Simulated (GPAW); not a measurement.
## Ni2 on Cu4 001: which magnetic order is lowest

Wanted: the moments of Ni2 on Cu4 001 and the energy of each order that was tried.

Method: PBE; plane waves with GPAW's PAW setups, scalar-relativistic, in GPAW 26.7.0.

### Step 1. Starting point

The cell holds 6 atoms: 4 Cu and 2 Ni. Its edges and angles: a = 2.556 Å, b = 2.556 Å, c = 20.823 Å, α = 90.0°, β = 90.0°, γ = 90.0°. ideal sites on the substrate's mesh, layer spacings from atomic volumes, unrelaxed, 12 A of vacuum. Vacuum lies along c.

As a file:

```cif
data_structure
_symmetry_space_group_name_H-M 'P 1'
_symmetry_Int_Tables_number 1
_cell_length_a 2.5562
_cell_length_b 2.5562
_cell_length_c 20.8229
_cell_angle_alpha 90.000
_cell_angle_beta 90.000
_cell_angle_gamma 90.000
_cell_volume 136.06
loop_
_atom_site_label
_atom_site_type_symbol
_atom_site_fract_x
_atom_site_fract_y
_atom_site_fract_z
_atom_site_occupancy
Cu1 Cu 0.00000 0.00000 0.28814 1
Cu2 Cu 0.50000 0.50000 0.37487 1
Cu3 Cu 0.00000 0.00000 0.46160 1
Cu4 Cu 0.50000 0.50000 0.54832 1
Ni5 Ni 0.00000 0.00000 0.63174 1
Ni6 Ni 0.50000 0.50000 0.71186 1
```

### Step 2. Start 1: ferro ++

Parallel moments need no larger cell; this start tests for a ferromagnetic state only.

Contents of order1.py:

```python
import json
import numpy as np
from ase import Atoms
from ase.parallel import paropen, parprint
from gpaw import GPAW

atoms = Atoms(['Cu', 'Cu', 'Cu', 'Cu', 'Ni', 'Ni'],
    cell=[[2.556191, 0.0, 0.0],
         [0.0, 2.556191, 0.0],
         [0.0, 0.0, 20.822927]],
    scaled_positions=[[0.0, 0.0, 0.288144],
         [0.5, 0.5, 0.374871],
         [0.0, 0.0, 0.461598],
         [0.5, 0.5, 0.548324],
         [0.0, 0.0, 0.631744],
         [0.5, 0.5, 0.711856]],
    pbc=True,
    magmoms=[0.0, 0.0, 0.0, 0.0, 0.8, 0.8])
atoms.calc = GPAW(mode={'name': 'pw', 'ecut': 450},
    xc='PBE',
    kpts={'size': (18, 18, 1), 'gamma': True},
    occupations={'name': 'fermi-dirac', 'width': 0.05},
    convergence={'density': 1e-05, 'energy': 1e-05},
    maxiter=200,
    mixer={'name': 'pulay', 'beta': 0.03, 'nmaxold': 8, 'weight': 100},
    symmetry={'tolerance': 1e-4},
    txt='order1.txt')
e = atoms.get_potential_energy(force_consistent=True)
res = {'free_energy': e, 'energy_sigma0': atoms.get_potential_energy(), 'fermi_energy': atoms.calc.get_fermi_level()}
res['moments'] = atoms.get_magnetic_moments().tolist()
res['total'] = atoms.get_magnetic_moment()
parprint('site moments (muB):', np.round(res['moments'], 3))
parprint(f"total moment: {res['total']:.3f} muB")
parprint(f'free energy: {e:.6f} eV')
atoms.calc.write('order1.gpw')
with paropen('results.json', 'w') as f:
    json.dump(res, f)
```

On the command line:

```bash
$ OMP_NUM_THREADS=1 mpirun -n 4 gpaw python order1.py > order1.log
```

Numbers of over 12 decimals in the logs are rounded to 6 here.

Output:

```text
site moments (muB): [ 0.001  0.001 -0.004 -0.     0.544  0.785]
total moment: 1.240 muB
free energy: -27.507439 eV

--- order1.txt ---
Input parameters:
  mode=PW(ecut=450),
  convergence={'density': 1e-05, 'energy': 1e-05},
  kpts=MonkhorstPack(size=(18, 18, 1), gamma=True),
  maxiter=200,
  mixer=Pulay(name='pulay', nmaxold=8, beta=0.03, weight=100, sigma=0.015, g_ss=None),
  occupations=Occupations(name='fermi-dirac', width=0.05),
  symmetry=Symmetry(tolerance=0.0001),
  xc=XC(name='PBE')

Diagonalizing LCAO Hamiltonian
Converting LCAO to pw mode
   .-----.
  /|     |
 * |     |
 | |     |
 | |     |
 | |     |
 | |     |
 | |     |
 | | Ni  |
 | |     |
 | |     |
 | |     |
 Ni|     |
 | | Cu  |
 | |     |
 | |     |
 Cu|     |
 | | Cu  |
 | |     |
 | |     |
 | |     |
 Cu|     |
 | |     |
 | |     |
 | |     |
 | |     |
 | .-----.
 |/     /
 *-----*

Atoms  # Å, Bohr magnetons
|   | symbol |        x |        y |         z |    initial magnetic moments |
|---|--------|----------|----------|-----------|-----------------------------|
| 0 |     Cu | 0.000000 | 0.000000 |  6.000001 | ( 0.0000,  0.0000,  0.0000) |
| 1 |     Cu | 1.278096 | 1.278096 |  7.805911 | ( 0.0000,  0.0000,  0.0000) |
| 2 |     Cu | 0.000000 | 0.000000 |  9.611821 | ( 0.0000,  0.0000,  0.0000) |
| 3 |     Cu | 1.278096 | 1.278096 | 11.417711 | ( 0.0000,  0.0000,  0.0000) |
| 4 |     Ni | 0.000000 | 0.000000 | 13.154759 | ( 0.0000,  0.0000,  0.8000) |
| 5 |     Ni | 1.278096 | 1.278096 | 14.822926 | ( 0.0000,  0.0000,  0.8000) |

Unit cell  # Å
| periodic |        x |        y |         z |   lengths |    angles |
|----------|----------|----------|-----------|-----------|-----------|
|      yes | 2.556191 | 0.000000 |  0.000000 |  2.556191 | 90.000000 |
|      yes | 0.000000 | 2.556191 |  0.000000 |  2.556191 | 90.000000 |
|      yes | 0.000000 | 0.000000 | 20.822927 | 20.822927 | 90.000000 |

Number of symmetries: 8

BZ-sampling:
  Number of BZ points: 324
  Number of IBZ points: 55

  Monkhorst-Pack size: [18, 18, 1]
  Monkhorst-Pack shift: [0.027778, 0.027778, 0.0]

K-points  # in reciprocal-cell coordinates
|     |                                coordinates |     weight |
|-----|--------------------------------------------|------------|
|   0 | ( -0.00000000,  -0.00000000,   0.00000000) | 0.00308642 |
|   1 | (  0.05555556,  -0.00000000,   0.00000000) | 0.01234568 |
|   2 | (  0.05555556,   0.05555556,   0.00000000) | 0.01234568 |
|   3 | (  0.11111111,  -0.00000000,   0.00000000) | 0.01234568 |
|   4 | (  0.11111111,   0.05555556,   0.00000000) | 0.02469136 |
|   5 | (  0.11111111,   0.11111111,   0.00000000) | 0.01234568 |
|   6 | (  0.16666667,  -0.00000000,   0.00000000) | 0.01234568 |
|   7 | (  0.16666667,   0.05555556,   0.00000000) | 0.02469136 |
|   8 | (  0.16666667,   0.11111111,   0.00000000) | 0.02469136 |
|   9 | (  0.16666667,   0.16666667,   0.00000000) | 0.01234568 |
| ... |                                            |            |
|  54 | (  0.50000000,   0.50000000,   0.00000000) | 0.00308642 |

Plane wave coefficients: 2989
Cutoff: 450.000000 eV

Spin-components: 2 (collinear spins)
Bands:           51
Projectors:      36
Spin-degeneracy: 1
Datatype:        complex128

Parallelization:
  kpt:    4
  domain: 1
  band:   1

Density:
  Valence electrons: 76.0
  Components: 2
  Grid points: [ 14  14 105]
  Charge: 0.0  # |e|

Potential:
  Grid points: [ 14  14 105]

species:
  Cu:
    name:    Copper
    Z:       29.0
    valence: 11
    core:    18
    charge:  0.0  # [|e|]
    compensation charges:
      type: gauss
      rc: 0.33  # [Å]
      lmax: 2
    cutoffs:
      filter: 2.06  # [Å]
      core: 2.43  # [Å]
    projectors
    | kind |    occ | energy [eV] | rcut [Å] |
    |------|--------|-------------|----------|
    |   4s |  1.000 |      -4.609 |    1.164 |
    |   4p |  0.000 |      -0.698 |    1.164 |
    |   3d | 10.000 |      -5.039 |    1.058 |
    |    s |        |      22.603 |    1.164 |
    |    p |        |      26.513 |    1.164 |
    |    d |        |      22.172 |    1.058 |

    Using partial waves for Cu as LCAO basis

  Ni:
    name:    Nickel
    Z:       28.0
    valence: 16
    core:    12
    charge:  0.0  # [|e|]
    compensation charges:
      type: gauss
      rc: 0.36  # [Å]
      lmax: 2
    cutoffs:
      filter: 2.14  # [Å]
      core: 1.98  # [Å]
    projectors
    | kind |    occ | energy [eV] | rcut [Å] |
    |------|--------|-------------|----------|
    |   4s |  2.000 |      -5.642 |    1.164 |
    |   3p |  6.000 |     -71.394 |    1.207 |
    |   4p |  0.000 |      -1.226 |    1.207 |
    |   3d |  8.000 |      -8.875 |    1.138 |
    |    s |        |      21.570 |    1.164 |
    |    d |        |      18.337 |    1.138 |

    Using partial waves for Ni as LCAO basis

Reference energy: -262821.804259  # eV

eigensolver:
  PPCG
  Converge bands: occupied
  niter=2

density mixing:
  Pulay-Mixer
  Linear mixing parameters: 0.03
  Old densities: 8
  Fourier metric: weight=100, sigma=0.015

occupation numbers:
  Fermi-Dirac:
    width: 0.0500  # eV

poisson solver:
  ecut: 3600.000000  # eV

xc functional:
  name: PBE with 2 nearest neighbor stencil

convergence criteria:
- Maximum integral of absolute [dens]ity change: 1e-05 electrons / valence electron
- Maximum [total energy] change in last 3 cyles: 1e-05 eV / valence electron
- Maximum integral of absolute [eigenst]ate change: 4e-08 eV^2 / valence electron
maximum number of iterations: 200

SCF iterations
|iter     |      energy | eigst |  dens |  magmom |
|---------|-------------|-------|-------|---------|
|iter:   1|       0s |  -40.940584 | +0.36 |       |  +1.6015|
|iter:   2|       7s |  -35.948160 | -0.65 | -0.79 |  +1.5564|
|iter:   3|      14s |  -30.931540 | -1.33 | -0.90 |  +1.5699|
|iter:   4|      21s |  -29.839396 | -2.34 | -0.95 |  +1.5589|
|iter:   5|      28s |  -28.612009 | -1.78 | -1.04 |  +1.5176|
|iter:   6|      35s |  -28.100442 | -2.09 | -1.29 |  +1.5060|
|iter:   7|      43s |  -27.635147 | -1.47 | -1.29 |  +1.4414|
|iter:   8|      50s |  -27.606202 | -2.56 | -1.68 |  +1.4232|
|iter:   9|      57s |  -27.550566 | -3.30 | -1.66 |  +1.4177|
|iter:  10|      64s |  -27.481849 | -2.95 | -1.73 |  +1.4068|
[... 24 iterations left out ...]
|iter:  35|     232s |  -27.487770c| -7.71c| -4.05 |  +1.2386|
|iter:  36|     239s |  -27.487774c| -8.09c| -4.11 |  +1.2388|
|iter:  37|     246s |  -27.487800c| -6.80 | -4.15 |  +1.2395|
|iter:  38|     253s |  -27.487807c| -7.72c| -4.42 |  +1.2394|
|iter:  39|     261s |  -27.487816c| -7.67c| -4.55 |  +1.2392|
|iter:  40|     268s |  -27.487822c| -7.85c| -4.72 |  +1.2394|
|iter:  41|     271s |  -27.487822c| -8.63c| -4.88 |  +1.2394|
|iter:  42|     274s |  -27.487822c| -8.84c| -4.88 |  +1.2395|
|iter:  43|     278s |  -27.487822c| -8.56c| -4.94 |  +1.2396|
|iter:  44|     281s |  -27.487821c| -8.93c| -5.03c|  +1.2396|

Converged in 44 steps
Energy contributions relative to reference atoms: (reference = -262821.804259)

Energy contributions:
  Kinetic:         -38.944730
  Coulomb:          31.153184
  Zero:              0.769838
  External:          0.000000
  Xc:              -20.446495
  Entropy:          -0.039236
  Spinorbit:         0.000000
  ----------------------------
  Free energy:     -27.507439
  Extrapolated:    -27.487821

dipole moment: (-16.320832, -16.320832, -0.033200)  # |e|*Ang

Total magnetic moment: (0.000000, 0.000000, 1.239638)

Local magnetic moments
|        x |        y |         z |
|----------|----------|-----------|
| 0.000000 | 0.000000 |  0.000830 |  # Cu   0
| 0.000000 | 0.000000 |  0.000982 |  # Cu   1
| 0.000000 | 0.000000 | -0.003513 |  # Cu   2
| 0.000000 | 0.000000 | -0.000076 |  # Cu   3
| 0.000000 | 0.000000 |  0.544199 |  # Ni   4
| 0.000000 | 0.000000 |  0.785220 |  # Ni   5

Fermi level: 1.865
Eigenvalues  # (at kpt = [-0.000, -0.000, 0.000])
| band index |      eig [eV] | occ [0-1] |      eig [eV] | occ [0-1] |
|------------|---------------|-----------|---------------|-----------|
|          0 |       -61.940 |     1.000 |       -61.290 |     1.000 |
|        ... |               |           |               |           |
|         32 |         0.375 |     1.000 |         0.413 |     1.000 |
|         33 |         0.375 |     1.000 |         0.857 |     1.000 |
|         34 |         0.411 |     1.000 |         0.857 |     1.000 |
|         35 |         0.626 |     1.000 |         0.954 |     1.000 |
|         36 |         0.782 |     1.000 |         1.134 |     1.000 |
|         37 |         0.862 |     1.000 |         1.436 |     1.000 |
|         38 |         1.186 |     1.000 |         2.011 |     0.050 |
|         39 |         1.186 |     1.000 |         2.022 |     0.041 |
|         40 |         1.277 |     1.000 |         2.022 |     0.041 |
|         41 |         2.394 |     0.000 |         2.413 |     0.000 |
|         42 |         3.653 |     0.000 |         3.638 |     0.000 |
|         43 |         6.345 |     0.000 |         6.329 |     0.000 |
|         44 |         7.006 |     0.000 |         6.984 |     0.000 |
|         45 |         8.921 |     0.000 |         8.915 |     0.000 |
|         46 |        10.316 |     0.000 |        10.327 |     0.000 |
|        ... |               |           |               |           |
|         50 |        15.482 |     0.000 |        15.483 |     0.000 |

No gap
No difference between direct/indirect transitions
```

It took 4.9 min on 4 MPI ranks of Arm Neoverse V1, shared host; peak memory 1.1 GiB.

Spin moment in the augmentation sphere by atom:

| atom | spin moment in the augmentation sphere (μB) |
| --- | --- |
| Cu1 | 0.001 |
| Cu2 | 0.001 |
| Cu3 | -0.004 |
| Cu4 | 0.000 |
| Ni5 | 0.544 |
| Ni6 | 0.785 |

Numbers from this step:

```yaml
magnetization: 1.240 μB
final_state: ferromagnetic
```

After 44 cycles the largest moment stands at 0.785 μB.

### Step 3. Start 2: antiferro +-

Another pattern of signs weighs the neighbour shells otherwise.

order2.py is the script of step 2 with these lines changed:

```diff
@@ -17,3 +17,3 @@
     pbc=True,
-    magmoms=[0.0, 0.0, 0.0, 0.0, 0.8, 0.8])
+    magmoms=[0.0, 0.0, 0.0, 0.0, 0.8, -0.8])
 atoms.calc = GPAW(mode={'name': 'pw', 'ecut': 450},
@@ -26,3 +26,3 @@
     symmetry={'tolerance': 1e-4},
-    txt='order1.txt')
+    txt='order2.txt')
 e = atoms.get_potential_energy(force_consistent=True)
@@ -34,3 +34,3 @@
 parprint(f'free energy: {e:.6f} eV')
-atoms.calc.write('order1.gpw')
+atoms.calc.write('order2.gpw')
 with paropen('results.json', 'w') as f:
```

On the command line:

```bash
$ OMP_NUM_THREADS=1 mpirun -n 4 gpaw python order2.py > order2.log
```

Output:

```text
site moments (muB): [-0.001 -0.001  0.004  0.    -0.545 -0.785]
total moment: -1.240 muB
free energy: -27.507440 eV

--- order2.txt ---
Input parameters:
  mode=PW(ecut=450),
  convergence={'density': 1e-05, 'energy': 1e-05},
  kpts=MonkhorstPack(size=(18, 18, 1), gamma=True),
  maxiter=200,
  mixer=Pulay(name='pulay', nmaxold=8, beta=0.03, weight=100, sigma=0.015, g_ss=None),
  occupations=Occupations(name='fermi-dirac', width=0.05),
  symmetry=Symmetry(tolerance=0.0001),
  xc=XC(name='PBE')

Diagonalizing LCAO Hamiltonian
Converting LCAO to pw mode
   .-----.
  /|     |
 * |     |
 | |     |
 | |     |
 | |     |
 | |     |
 | |     |
 | | Ni  |
 | |     |
 | |     |
 | |     |
 Ni|     |
 | | Cu  |
 | |     |
 | |     |
 Cu|     |
 | | Cu  |
 | |     |
 | |     |
 | |     |
 Cu|     |
 | |     |
 | |     |
 | |     |
 | |     |
 | .-----.
 |/     /
 *-----*

Atoms  # Å, Bohr magnetons
|   | symbol |        x |        y |         z |    initial magnetic moments |
|---|--------|----------|----------|-----------|-----------------------------|
| 0 |     Cu | 0.000000 | 0.000000 |  6.000001 | ( 0.0000,  0.0000,  0.0000) |
| 1 |     Cu | 1.278096 | 1.278096 |  7.805911 | ( 0.0000,  0.0000,  0.0000) |
| 2 |     Cu | 0.000000 | 0.000000 |  9.611821 | ( 0.0000,  0.0000,  0.0000) |
| 3 |     Cu | 1.278096 | 1.278096 | 11.417711 | ( 0.0000,  0.0000,  0.0000) |
| 4 |     Ni | 0.000000 | 0.000000 | 13.154759 | ( 0.0000,  0.0000,  0.8000) |
| 5 |     Ni | 1.278096 | 1.278096 | 14.822926 | ( 0.0000,  0.0000, -0.8000) |

Unit cell  # Å
| periodic |        x |        y |         z |   lengths |    angles |
|----------|----------|----------|-----------|-----------|-----------|
|      yes | 2.556191 | 0.000000 |  0.000000 |  2.556191 | 90.000000 |
|      yes | 0.000000 | 2.556191 |  0.000000 |  2.556191 | 90.000000 |
|      yes | 0.000000 | 0.000000 | 20.822927 | 20.822927 | 90.000000 |

Number of symmetries: 8

BZ-sampling:
  Number of BZ points: 324
  Number of IBZ points: 55

  Monkhorst-Pack size: [18, 18, 1]
  Monkhorst-Pack shift: [0.027778, 0.027778, 0.0]

Plane wave coefficients: 2989
Cutoff: 450.000000 eV

Spin-components: 2 (collinear spins)
Bands:           50
Projectors:      36
Spin-degeneracy: 1
Datatype:        complex128

Parallelization:
  kpt:    4
  domain: 1
  band:   1

Density:
  Valence electrons: 76.0
  Components: 2
  Grid points: [ 14  14 105]
  Charge: 0.0  # |e|

Potential:
  Grid points: [ 14  14 105]

[... setups left out ...]
Reference energy: -262821.804259  # eV

eigensolver:
  PPCG
  Converge bands: occupied
  niter=2

density mixing:
  Pulay-Mixer
  Linear mixing parameters: 0.03
  Old densities: 8
  Fourier metric: weight=100, sigma=0.015

occupation numbers:
  Fermi-Dirac:
    width: 0.0500  # eV

poisson solver:
  ecut: 3600.000000  # eV

xc functional:
  name: PBE with 2 nearest neighbor stencil

convergence criteria:
- Maximum integral of absolute [dens]ity change: 1e-05 electrons / valence electron
- Maximum [total energy] change in last 3 cyles: 1e-05 eV / valence electron
- Maximum integral of absolute [eigenst]ate change: 4e-08 eV^2 / valence electron
maximum number of iterations: 200

SCF iterations
|iter     |      energy | eigst |  dens |  magmom |
|---------|-------------|-------|-------|---------|
|iter:   1|       0s |  -40.955838 | +0.36 |       |  +0.0000|
|iter:   2|       7s |  -35.859871 | -0.60 | -0.79 |  +0.0000|
|iter:   3|      14s |  -31.005496 | -1.28 | -0.90 |  -0.0218|
|iter:   4|      21s |  -29.864110 | -2.27 | -0.95 |  -0.0216|
|iter:   5|      27s |  -28.534429 | -1.68 | -1.03 |  -0.0273|
|iter:   6|      34s |  -28.049706 | -2.20 | -1.28 |  -0.0374|
|iter:   7|      41s |  -27.490420 | -1.38 | -1.26 |  -0.0651|
|iter:   8|      48s |  -27.476608 | -2.38 | -1.61 |  -0.0752|
|iter:   9|      55s |  -27.418584 | -3.30 | -1.64 |  -0.0833|
|iter:  10|      62s |  -27.362367 | -3.13 | -1.70 |  -0.1081|
[... 36 iterations left out ...]
|iter:  47|     304s |  -27.487839c| -8.03c| -4.55 |  -1.2408|
|iter:  48|     307s |  -27.487835c| -7.80c| -4.61 |  -1.2406|
|iter:  49|     310s |  -27.487833c| -8.10c| -4.69 |  -1.2406|
|iter:  50|     314s |  -27.487832c| -8.05c| -4.73 |  -1.2406|
|iter:  51|     317s |  -27.487831c| -8.32c| -4.80 |  -1.2405|
|iter:  52|     320s |  -27.487830c| -8.58c| -4.83 |  -1.2404|
|iter:  53|     323s |  -27.487829c| -8.59c| -4.86 |  -1.2404|
|iter:  54|     326s |  -27.487826c| -8.02c| -4.89 |  -1.2403|
|iter:  55|     330s |  -27.487824c| -8.18c| -4.99 |  -1.2402|
|iter:  56|     333s |  -27.487822c| -7.88c| -5.11c|  -1.2402|

Converged in 56 steps
Energy contributions relative to reference atoms: (reference = -262821.804259)

Energy contributions:
  Kinetic:         -38.937426
  Coulomb:          31.146278
  Zero:              0.769755
  External:          0.000000
  Xc:              -20.446811
  Entropy:          -0.039235
  Spinorbit:         0.000000
  ----------------------------
  Free energy:     -27.507440
  Extrapolated:    -27.487822

dipole moment: (-16.320854, -16.320854, -0.033210)  # |e|*Ang

Total magnetic moment: (0.000000, 0.000000, -1.240150)

Local magnetic moments
|        x |        y |         z |
|----------|----------|-----------|
| 0.000000 | 0.000000 | -0.000832 |  # Cu   0
| 0.000000 | 0.000000 | -0.000982 |  # Cu   1
| 0.000000 | 0.000000 |  0.003506 |  # Cu   2
| 0.000000 | 0.000000 |  0.000084 |  # Cu   3
| 0.000000 | 0.000000 | -0.544547 |  # Ni   4
| 0.000000 | 0.000000 | -0.785311 |  # Ni   5

Fermi level: 1.865
Eigenvalues  # (at kpt = [-0.000, -0.000, 0.000])
| band index |      eig [eV] | occ [0-1] |      eig [eV] | occ [0-1] |
|------------|---------------|-----------|---------------|-----------|
|          0 |       -61.289 |     1.000 |       -61.940 |     1.000 |
|        ... |               |           |               |           |
|         32 |         0.413 |     1.000 |         0.375 |     1.000 |
|         33 |         0.857 |     1.000 |         0.375 |     1.000 |
|         34 |         0.857 |     1.000 |         0.411 |     1.000 |
|         35 |         0.954 |     1.000 |         0.626 |     1.000 |
|         36 |         1.135 |     1.000 |         0.782 |     1.000 |
|         37 |         1.437 |     1.000 |         0.862 |     1.000 |
|         38 |         2.012 |     0.050 |         1.186 |     1.000 |
|         39 |         2.022 |     0.041 |         1.186 |     1.000 |
|         40 |         2.022 |     0.041 |         1.277 |     1.000 |
|         41 |         2.413 |     0.000 |         2.394 |     0.000 |
|         42 |         3.638 |     0.000 |         3.653 |     0.000 |
|         43 |         6.329 |     0.000 |         6.345 |     0.000 |
|         44 |         6.984 |     0.000 |         7.006 |     0.000 |
|         45 |         8.915 |     0.000 |         8.921 |     0.000 |
|         46 |        10.327 |     0.000 |        10.316 |     0.000 |
|        ... |               |           |               |           |
|         49 |        15.483 |     0.000 |        15.482 |     0.000 |

No gap
No difference between direct/indirect transitions
```

The job ended after 5.8 min (4 MPI ranks; peak memory 1.1 GiB).

Spin moment in the augmentation sphere by atom:

| atom | spin moment in the augmentation sphere (μB) |
| --- | --- |
| Cu1 | -0.001 |
| Cu2 | -0.001 |
| Cu3 | 0.004 |
| Cu4 | 0.000 |
| Ni5 | -0.545 |
| Ni6 | -0.785 |

Read from the output:

```
magnetization : -1.240 μB
final state   : ferromagnetic
```

On 1 Ni atom the moment turned against its typed sign.

It lies level with the first start, and its largest moment is 0.785 μB against 0.785 μB.

### Step 4. The states side by side

These are free energies at a smearing of 0.05 eV, so its entropy term is in the differences. They are divided by the number of seeded atoms, so that cells of unlike size compare.

Orders:

| start | final state | typed order kept | energy over the lowest (meV a seeded atom) | largest site moment (μB) | net moment (μB a primitive cell) | mesh matched | CPU time (s) |
| --- | --- | --- | --- | --- | --- | --- | --- |
| ferro ++ | ferromagnetic | yes | 0 | 0.7852 | 1.24 | yes | 1178 |
| antiferro +- | ferromagnetic | no | 0 | 0.7853 | 1.24 | yes | 1383 |

### Step 5. Summary of results

```
lowest state found  : ferromagnetic (typed ferro ++)
largest site moment : 0.785 μB
```

The lowest state found is ferromagnetic, reached from the start ferro ++, with moments up to 0.785 μB. All starts that keep moments end in one and the same state, so no two orders were compared. 1 start left the typed pattern (a sign turned or a seeded moment died), so such an energy belongs to the state reached, not the one typed. This is the lowest of 2 finished starts, no proof of the ground state.

[Logs and program files are shortened in this print: banners, set-up blocks, solver, clock and traceback lines can be left out without a mark of their own.]

[Logs are printed without paths, hosts, clocks, repeated set-up lines and the standing remarks that a program may print on its own settings, such as how far it seeks lower states.]

[Hosts, paths, dates, database ids (printed as entryN), source tags and the programs' standing remarks are cut or masked in the printed files.]

[Where a cell is said to come from a database of computed structures, the database is the Materials Project.]
